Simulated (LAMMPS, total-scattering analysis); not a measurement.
# Bridging oxygens and Qⁿ classes in the glass 74 SiO₂ – 26 MgO, counted from the composition

## What is wanted

The group needs the connectivity of a magnesium silicate glass with 26 mol % MgO: how many oxygens join two SiO₄ tetrahedra, how many such bridges a tetrahedron has, and how the tetrahedra divide into classes Qⁿ, where n is the number of bridging corners. These figures guide the reading of NMR spectra and estimates of stiffness and melt viscosity. The first two follow almost entirely from the composition. The third needs an assumption about disorder, which a simulated glass can test.

| quantity | symbol | value | unit | origin |
| --- | --- | --- | --- | --- |
| atoms of Si in the cell | $N_{Si}$ | 162 | – | from the composition of the simulated cell |
| atoms of O in the cell | $N_{O}$ | 381 | – | from the composition of the simulated cell |
| share of free oxygens | $f_0$ | 0.50 | % | computed [1] |
| share of oxygens with three formers | $f_3$ | 0.50 | % | computed [1] |

[1] Computed: LAMMPS, classical molecular dynamics, Morse and Coulomb pair potential with partial charges (Pedone and co-workers, 2006).

The atom counts are those of a simulated cell with the stated composition. The two defect shares come from the simulation itself and enter only in the correction below.

## Counting the bridges

Assume that every silicon binds four oxygens, as is normal in silicate glasses made at ambient pressure. With $T$ silicon atoms there are $4T$ Si–O bonds. Assume also that every oxygen binds either two silicons (bridging, BO) or one (non-bridging, NBO). Counting oxygens and then bonds gives

$$N_{BO}+N_{NBO}=N_O,\qquad 2N_{BO}+N_{NBO}=4T,$$

and therefore

$$N_{NBO}=2N_O-4T=2\times381-4\times162=114.$$

This leaves $381-114=267$ bridging oxygens. The non-bridging share is

$$f_{NBO}=100\times\frac{114}{381}=29.9\ \%.$$

Each tetrahedron has $114/162=0.704$ non-bridging oxygens, so the mean number of bridges is

$$\bar n=4-\frac{N_{NBO}}{T}=4-0.704=3.30.$$

## Spreading the tetrahedra over classes

The mean does not fix the distribution. Two simple models differ in how the non-bridging oxygens are placed.

**Random placement.** Each corner bridges independently with probability $p=\bar n/4=3.30/4=0.825$. The classes then follow the binomial law

$$Q^n=\binom{4}{n}p^n(1-p)^{4-n},$$

which gives for fully connected tetrahedra

$$Q^4_{rand}=100\times0.825^4=46.3\ \%.$$

**Avoidance.** If non-bridging oxygens keep apart as far as they can, only Q³ and Q⁴ occur. Their shares add to one and their mean is $\bar n$, so

$$Q^4_{bin}=100\times(3.30-3)=30.0\ \%.$$

## Is the network rigid?

An atom with $r\ge2$ bonds contributes $r/2$ stretching and $2r-3$ angular constraints. That makes 7 for silicon and 2 for a bridging oxygen. A non-bridging oxygen has no angle of its own and contributes ½. Averaged over silicon and oxygen,

$$n_c=\frac{7\times162+2\times267+114/2}{162+381}=3.18.$$

The threshold is 3, the number of degrees of freedom of an atom, so this count puts the network slightly on the rigid side. The verdict is fragile. The Si–O–Si angle varies widely in silica-rich glasses, and it is doubtful that it acts as a constraint. Releasing it removes one constraint from each bridging oxygen, or $267/543\approx0.5$ an atom, and $n_c$ falls to about 2.7. The count also omits the magnesium ions, whose bonds to non-bridging oxygens stiffen the real glass. The network is near the threshold, but this count does not settle on which side.

## The simulated glass

The reference is a melt-quench run by classical molecular dynamics with a fitted pair potential. Bonds are counted out to the first minimum of each pair function.

Oxygens by number of formers bound, simulated glass (computed: LAMMPS, classical molecular dynamics, Morse and Coulomb pair potential with partial charges (Pedone and co-workers, 2006)):

| formers bound | share (%) |
| --- | --- |
| 0 | 0.500 |
| 1 | 29.5 |
| 2 | 69.5 |
| 3 or more | 0.500 |

A few oxygens have no silicon neighbour ($N_0$) or three ($N_3$). Repeating the two counts with these included gives

$$N_1+2N_0-N_3=2N_O-4T.$$

Divided by $N_O$, this corrects the share of oxygens with one silicon:

$$f_1'=f_{NBO}-2f_0+f_3=29.9-2\times0.50+0.50=29.4\ \%.$$

Qⁿ classes over all tetrahedra, simulated glass (computed: LAMMPS, classical molecular dynamics, Morse and Coulomb pair potential with partial charges (Pedone and co-workers, 2006)):

| n | share (%) |
| --- | --- |
| 0 | 0 |
| 1 | 1.90 |
| 2 | 10.6 |
| 3 | 42.6 |
| 4 | 44.9 |

| quantity | this estimate | held against | unit | estimate less reference |
| --- | --- | --- | --- | --- |
| share of non-bridging oxygens | 29.9 | 29.5 (a) | % | +0.40 |
| the same with free oxygens and triclusters counted | 29.4 | 29.5 (a) | % | −0.10 |
| mean number of bridges | 3.30 | 3.31 (a) | – | −0.010 |
| share of Q4, random model | 46.3 | 44.9 (a) | % | +1.4 |
| share of Q4, two-class model | 30.0 | 44.9 (a) | % | −14.9 |

(a) Full calculation, as in [1].

The uncorrected non-bridging share is 0.40 percentage points too high, and the rare defects account for it; after the correction, estimate and run agree within rounding. This is bookkeeping more than prediction, because the defect shares come from the same run. What it confirms is that silicon is four-coordinated on average. The agreement in $\bar n$ has the same origin.

The distribution is the real test. The random model misses the Q⁴ share by 1.4 points, about two tetrahedra out of 162, which is agreement for a cell of this size. The avoidance model is 14.9 points too low, and it forbids the Q² and Q¹ tetrahedra that make up about an eighth of the simulated glass.

## Answer and doubt

About 70 % of the oxygens bridge, and a tetrahedron has 3.30 bridges on average. The simulation bears out this counting and favours a nearly random spread, with somewhat under half of the tetrahedra in Q⁴.

Carrying that spread over to a laboratory glass involves two doubts of opposite sign:

- **Cooling rate.** A simulated quench is extremely fast and freezes in the disorder of a hot melt. Slower cooling should favour Q³ and lower the Q⁴ share. The effect is probably limited here, since small, doubly charged Mg²⁺ favours a broader spread than the alkali ions do.
- **Unmixing.** This composition lies in the region of the MgO–SiO₂ phase diagram where the melt separates into a silica-rich and a magnesia-rich liquid. A cell roughly 2 nm across, quenched this fast, cannot develop two such phases. In a separated glass $\bar n$ stays nearly the same overall, but Q⁴ rises: $p^4$ curves upward, so its average over two regions of different $p$ exceeds its value at the mean $p$.

For a real sample, unmixing is the more serious doubt. Electron microscopy or small-angle X-ray scattering would reveal it, and ²⁹Si NMR would give the classes. On the computing side, larger cells and slower quenches would show how far the Q⁴ share depends on cooling.

## Using the numbers

In fitting a ²⁹Si NMR spectrum, $\bar n=3.30$ can serve as a constraint on the line areas: the class shares, weighted by n, must reproduce it. How tightly depends on the analysed composition. Each MgO creates two non-bridging oxygens, so for a mole fraction $x$ of MgO

$$\bar n=4-\frac{2x}{1-x}.$$

Near $x=0.26$, an error of 1 mol % in MgO shifts $\bar n$ by about 0.04 and the random Q⁴ share by about 2 points.

The Q⁴ area then serves as a diagnostic. The two models lie 16.3 points apart, so a measurement good to 5 points can tell them apart. A Q⁴ share above the random value by clearly more than that error, with $\bar n$ still near 3.30, is a reason to check the sample for unmixing before using it as a homogeneous glass. The constraint count cannot bear a comparable use: its doubt of about 0.5 exceeds its distance from the threshold, so it should not decide a choice of composition.

Measured cost of a run of the study that this comes from (LAMMPS, dynamics of 30102 steps in all, Mg19Si54O127, 600 atoms): 78 s on 1 thread of Intel Xeon Platinum 8488C (Sapphire Rapids), shared host.
